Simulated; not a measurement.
# Photoemission of Si(111) with SiF3 on 25 % of the top atoms and H on the rest, part 3 of 3

What would XPS and angle-resolved spectra of Si(111) with SiF3 on 25 % of the top atoms and H on the rest look like?

DFT, PBE, plane-wave PAW, default files, scalar-relativistic.

So far. Step 2 (Bands by layer): The largest force component on a free atom is 0.025 eV/Å, so the atoms are at rest for these settings too.

### 3. Core levels by total-energy differences

XPS shifts tell sites apart. Each chosen atom gets a core hole in a self-consistent pass of its own.

The input, input.yaml:

```yaml
crystal:
  lattice:
    - [7.6791796437, 0.0, 0.0]
    - [3.8395898218, 6.6503646517, 0.0]
    - [0.0, 0.0, 25.2181769138]
  atoms:
    - { symbol: F, position: [0.105203827, 0.1177860126, 0.7321253107] }
    - { symbol: F, position: [0.7770101604, 0.105203827, 0.7321253107] }
    - { symbol: F, position: [0.1177860126, 0.7770101604, 0.7321253107] }
    - { symbol: Si_h, position: [0.0, 0.0, 0.7084894979] }
    - { symbol: H, position: [0.5006208112, -0.0018053822, 0.6761063633] }
    - { symbol: H, position: [-0.0018053822, 0.501184571, 0.6761063633] }
    - { symbol: H, position: [0.501184571, 0.5006208112, 0.6761063633] }
    - { symbol: Si_h, position: [0.0, 0.0, 0.6155721203] }
    - { symbol: Si, position: [0.4997325771, 0.00029538, 0.6166024811] }
    - { symbol: Si, position: [0.00029538, 0.4999720429, 0.6166024811] }
    - { symbol: Si, position: [0.4999720429, 0.4997325771, 0.6166024811] }
    - { symbol: Si, position: [0.8326027586, 0.3349737166, 0.5854630417] }
    - { symbol: Si, position: [0.3333333333, 0.3333333333, 0.5858539535] }
    - { symbol: Si, position: [0.8324235248, 0.8326027586, 0.5854630417] }
    - { symbol: Si, position: [0.3349737166, 0.8324235248, 0.5854630417] }
    - { symbol: Si, position: [0.8334615025, 0.3331210306, 0.4917942875] }
    - { symbol: Si, position: [0.3333333333, 0.3333333333, 0.4921298129] }
    - { symbol: Si, position: [0.8334174669, 0.8334615025, 0.4917942875] }
    - { symbol: Si, position: [0.3331210306, 0.8334174669, 0.4917942875] }
    - { symbol: Si_h, position: [0.1668289725, 0.1668055836, 0.4601718476] }
    - { symbol: Si, position: [0.6663654439, 0.1668289725, 0.4601718476] }
    - { symbol: Si, position: [0.1668055836, 0.6663654439, 0.4601718476] }
    - { symbol: Si, position: [0.6666666667, 0.6666666667, 0.460203296] }
    - { symbol: Si, position: [0.1666666667, 0.1666666667, 0.366551199] }
    - { symbol: Si, position: [0.6666666667, 0.1666666667, 0.366551199] }
    - { symbol: Si, position: [0.1666666667, 0.6666666667, 0.366551199] }
    - { symbol: Si, position: [0.6666666667, 0.6666666667, 0.366551199] }
    - { symbol: Si, position: [0.0, 0.0, 0.335472307] }
    - { symbol: Si, position: [0.5, 0.0, 0.335472307] }
    - { symbol: Si, position: [0.0, 0.5, 0.335472307] }
    - { symbol: Si, position: [0.5, 0.5, 0.335472307] }
    - { symbol: H, position: [0.0, 0.0, 0.277577559] }
    - { symbol: H, position: [0.5, 0.0, 0.277577559] }
    - { symbol: H, position: [0.0, 0.5, 0.277577559] }
    - { symbol: H, position: [0.5, 0.5, 0.277577559] }
kpoints:
  mp_grid: { grid: [3, 3, 1] }
scf:
  occupations: { method: fermi_dirac, width: 0.02 }
  n_extra_bands: 25
hamiltonian:
  xc: pbe
  pseudopotentials: { kind: paw }
output:
  forces: true
  write_potential: true
  volumetric_format: []
  core_levels:
    shells: { Si_h: "2p" }
    counted_from: conduction_bottom
    add_spin: false
efield:
  axis: 3
  dipole_correction: true
```

Launch:

```
dft run input.yaml --threads 4 --pin off --max-ram 11264MiB --backend cpu --events-out ev --progress --plain --runs-dir out
```

Numbers of over 12 decimals in the logs are rounded to 6 here.

Output:

```text
[...]
Crystal: 35 atoms, lattice volume = 1287.876 Å³
Basis set: ecut = 420 eV, 25063 PW (Γ), exchange–correlation on 108×108×360 points (8 copies of the dense FFT grid, shifted against one another)
Bands: 89, of which v1, the nominal top of the filled ones, is band 64 counted from 1 (63 counted from 0)
Symmetry: 1 space group operations
[...]
k-points: 5 of 9 (time reversal used)
[...]
SCF iter   1: F=—  HF=-18433.939237 eV  |F-HF|=—  |Δ(HF+E_count)|=         —  Δρ=2.02e-3  dr2=5.33e-1  ethr=1.77e-3  p=-0.276 e·Å  D=-3.87e-2 V/Å  ΔV_dip=0.98 eV  dr2_dipole=6.09e-4  V_vac-E_F(+/−)=4.71/3.74 eV  ⟨swp⟩=8.4  Hψ=2453  notcnv=0  defer=25
[...]
SCF iter   9: F=-18433.867518 eV  HF=-18433.867518 eV  |F-HF|=2.24e-8  |Δ(HF+E_count)|=  2.66e-10  Δρ=1.92e-6  dr2=3.57e-8  ethr=7.81e-11  p=-0.279 e·Å  D=-3.92e-2 V/Å  ΔV_dip=0.99 eV  dr2_dipole=2.86e-11  V_vac-E_F(+/−)=5.12/4.13 eV  ⟨swp⟩=24.6  Hψ=4551  notcnv=0
SCF 1 converged in 9 iterations: F = -18433.867518 eV  dr2 = 3.57e-8
[...]
── core hole 1/3: 2p of Si_h 3 ──
── 2p of Si_h 3: 103.404 eV over the cell without the hole, in 17 iterations ──
── core hole 2/3: 2p of Si_h 7 ──
── 2p of Si_h 7: 100.107 eV over the cell without the hole, in 15 iterations ──
── core hole 3/3: 2p of Si_h 19 ──
── 2p of Si_h 19: 99.930 eV over the cell without the hole, in 15 iterations ──
SCF converged after 9 iterations
Free energy (F): -18433.867518 eV
[...]
Internal energy: -18433.867518 eV  (E = F + TS)
E sigma→0 (E₀):  -18433.867518 eV
Fermi energy:    0.066941 eV
Dipole field:    D = -0.039173 V/Å  (p = -0.278805 e·Å, saw-weighted, corrected)
Work function:   Φ+ = 5.1163 eV   Φ− = 4.1284 eV
[...]
--- Forces (eV/Å), atoms counted from 1 ---
  atom   1  F       -0.02035943    -0.01494260    -0.00586122
  atom   2  F        0.02311920    -0.01016223    -0.00586168
  atom   3  F       -0.00275867     0.02510132    -0.00585779
  atom   4  Si_h    -0.00000168     0.00000446     0.01532744
  atom   5  H       -0.00042801    -0.00009036    -0.00134630
  atom   6  H        0.00013581     0.00041568    -0.00134667
  atom   7  H        0.00029214    -0.00032533    -0.00134630
  atom   8  Si_h     0.00000075    -0.00000094     0.00260616
  atom   9  Si       0.00083559     0.00059731     0.00034090
  atom  10  Si       0.00009953    -0.00102285     0.00034054
  atom  11  Si      -0.00093553     0.00042570     0.00034086
  atom  12  Si      -0.00014343    -0.00082989     0.00147694
  atom  13  Si      -0.00000061     0.00000035    -0.00202815
  atom  14  Si       0.00079113     0.00028984     0.00147680
  atom  15  Si      -0.00064714     0.00054009     0.00147713
  atom  16  Si       0.00022600     0.00132766     0.00017134
  atom  17  Si      -0.00000045     0.00000031    -0.00008997
  atom  18  Si      -0.00126227    -0.00046900     0.00017161
  atom  19  Si       0.00103682    -0.00085915     0.00017187
  atom  20  Si_h    -0.00006199    -0.00029377     0.00046794
  atom  21  Si       0.00028594     0.00009365     0.00046790
  atom  22  Si      -0.00022436     0.00020057     0.00046822
  atom  23  Si       0.00000038    -0.00000030    -0.00080828
  atom  24  Si       0.00368053     0.00170100    -0.07372860
  atom  25  Si      -0.00331335     0.00233728    -0.07372867
  atom  26  Si      -0.00036695    -0.00403831    -0.07372839
  atom  27  Si      -0.00000025    -0.00000040    -0.07170801
  atom  28  Si       0.00000012     0.00000032     0.85395978
  atom  29  Si      -0.00013165     0.00294104     0.84920212
  atom  30  Si       0.00261251    -0.00135670     0.84920221
  atom  31  Si      -0.00248101    -0.00158437     0.84920235
  atom  32  H        0.00000018     0.00000013    -0.77686223
  atom  33  H        0.00010534    -0.00106633    -0.77751985
  atom  34  H       -0.00097638     0.00044156    -0.77751986
  atom  35  H        0.00087078     0.00062468    -0.77751982
  max |Σ_I F_I| component: 1.03e-5 eV/Å
--- Band table (eV; the first three rows and the last of 5) ---
  k-point 0: bands = [... 60 lower, -0.9428, -0.9428, -0.4967, -0.4967, 0.6365, 0.6400, 0.6400, 1.1496, ... 21 higher]
  k-point 1: bands = [... 60 lower, -1.6679, -1.5375, -1.4412, -0.8967, 0.7795, 1.3991, 1.4574, 1.4975, ... 21 higher]
  k-point 2: bands = [... 60 lower, -1.6679, -1.5375, -1.4412, -0.8967, 0.7795, 1.3991, 1.4574, 1.4975, ... 21 higher]
  k-point 4: bands = [... 60 lower, -2.4091, -1.6620, -1.6499, -1.5851, 1.9517, 1.9533, 1.9619, 2.1443, ... 21 higher]
--- Core levels from the conduction bottom, as differences alone (as output.core_levels.counted_from types it; a hole's nearest image at 7.7 Å) ---
  the holes have no spin, as output.core_levels.add_spin types it
  atom         alike  shell      binding/eV   shift/eV difference/eV images/eV   SCF
  Si_h 3           1     2p               –     +0.000       103.404         –    17
  Si_h 7           1     2p               –     -3.297       100.107         –    15
  Si_h 19          1     2p               –     -3.474        99.930         –    15
  the dataset of Si_h with a 2p hole: scattering error 0.000 eV (0.000 eV in the local channel); free atom: scalar-relativistic, large and small components
  the two lines of Si_h's 2p: 2p1/2 +0.408 eV and 2p3/2 -0.204 eV off its levels, 1 : 2 in strength
```

Elapsed: 2.2 min, on 4 threads of Arm Neoverse V1, shared host; peak memory 2.6 GiB; 8.5 min of CPU time.

This step gave:

```
symmetry operations : 1
```

Each level is the free energy with the hole less that without it. The electron stays in the lowest empty state, so these are excitation energies, not binding energies. The hole's nearest image is 7.7 Å away, and the holes carry no spin, so absolute levels are rough.

| atom | region | shell | level (eV) | shift (eV) | j lines (eV) | doubts |
| --- | --- | --- | --- | --- | --- | --- |
| Si4 | adsorbate | 2p | 103.40 | +3.47 | 103.81 / 103.20 | - |
| Si8 | layer 1 | 2p | 100.11 | +0.18 | 100.51 / 99.90 | - |
| Si20 | middle | 2p | 99.93 | +0.00 | 100.34 / 99.73 | - |

Levels of p, d and f shells are means over their two j lines, weighted by degeneracy; the splitting comes from the atom's own solve. Shifts count from the last listed atom of each element. With the electron kept in the cell, its attraction to the hole differs by site and enters these shifts.

The Si 2p lines of the listed atoms alone (other atoms of the cell aren't counted), as Gaussians 0.8 eV wide, no depth weighting. Intensity against Si 2p level; read off at these points:

| Si 2p level (eV) | intensity (%) |
| --- | --- |
| 98.40 | 0.0251 |
| 98.60 | 0.219 |
| 98.80 | 1.35 |
| 99.00 | 6.00 |
| 99.20 | 19.2 |
| 99.40 | 44.7 |
| 99.60 | 76.0 |
| 99.80 | 97.1 |
| 99.92 | 100.0 |
| 100.00 | 97.9 |
| 100.20 | 84.2 |
| 100.40 | 66.0 |
| 100.60 | 46.3 |
| 100.80 | 26.8 |
| 101.00 | 12.0 |
| 101.20 | 3.95 |
| 101.40 | 0.942 |
| 101.60 | 0.164 |
| 101.80 | 0.0298 |
| 102.00 | 0.0917 |
| 102.20 | 0.600 |
| 102.40 | 2.86 |
| 102.60 | 9.65 |
| 102.80 | 23.1 |
| 103.00 | 39.7 |
| 103.20 | 50.1 |
| 103.27 | 51.0 |
| 103.40 | 49.3 |
| 103.60 | 41.6 |
| 103.80 | 32.4 |
| 104.00 | 22.4 |
| 104.20 | 12.5 |
| 104.40 | 5.20 |
| 104.60 | 1.56 |
| 104.80 | 0.335 |
| 105.00 | 0.0511 |
| 105.20 | 0.00547 |

### 4. What came out

* ionisation potential: 5.68 eV (upper face; lower face 4.69 eV)
* electron affinity (Kohn–Sham): 4.55 eV (slab's lowest empty level against the upper vacuum)
* Si core shifts among the listed atoms, from the last listed one: +0.00 to +3.47 eV

What this shows: The valence top of Si(111) with SiF3 on 25 % of the top atoms and H on the rest lies 5.68 eV (upper face; lower face 4.69 eV) below the vacuum and the lowest empty level 4.55 eV below the vacuum of the upper face. Only the strongest levels a point were stored, too few to count surface states. The upper face's value lies 0.99 eV above that of the hydrogen-covered lower face; the difference is the dipole step of the groups. Core shifts: Si +0.00 to +3.47 eV. Among the sites run, the most bound Si 2p level is that of Si4 (adsorbate), bonded to 3 F and 1 Si; the least bound, 3.47 eV shallower, that of Si20 (middle), bonded to 4 Si. That is the order that electronegative neighbours give as a rule, though screening of the hole enters too. These are excitation energies with the electron kept in the cell, so its attraction to the hole, which differs by site, enters the order. At 21.2 eV the valence spectrum has its highest listed peaks within 10.8 eV at 3.7 eV (H 1s), 5.4 eV (F 2p) and 7.2 eV (F 2p). At 1486.7 eV the valence spectrum has its highest listed peaks within 13 eV at 2.4 eV (Si 3p), 3.4 eV (Si 3p), 6.5 eV (Si 3s) and 9.3 eV (Si 3s), and the deeper F 2s line at 24.9 eV is higher still. The shell named is the one with most of the intensity, cross sections included, not always the one with most states there. In the main run, from 1486.7 eV towards hard X-rays the Si 3s share grows by 24 points, as its cross section falls more slowly with photon energy than those of the shells it gains on. The spectra rest on a 3×3×1 mesh, so closely spaced maxima can be ripples of the mesh. The slab's own atoms span 7.1 Å, so bulk bands appear as a few quantum-well levels, and states of the two faces can mix. The affinity uses the Kohn–Sham gap, which is too small, so the true affinity is lower and the true ionisation potential usually higher.

[Logs are printed without paths, hosts, clocks, repeated set-up lines and the standing remarks that a program may print on its own settings, such as how far it seeks lower states.]

[Hosts, paths, dates, database ids (printed as entryN), source tags and the programs' standing remarks are cut or masked in the printed files.]

[Maps of the electrostatic potential energy from the program leave out the sawtooth potential of an applied field or a dipole correction, so their vacuum need not be flat; work functions include it.]
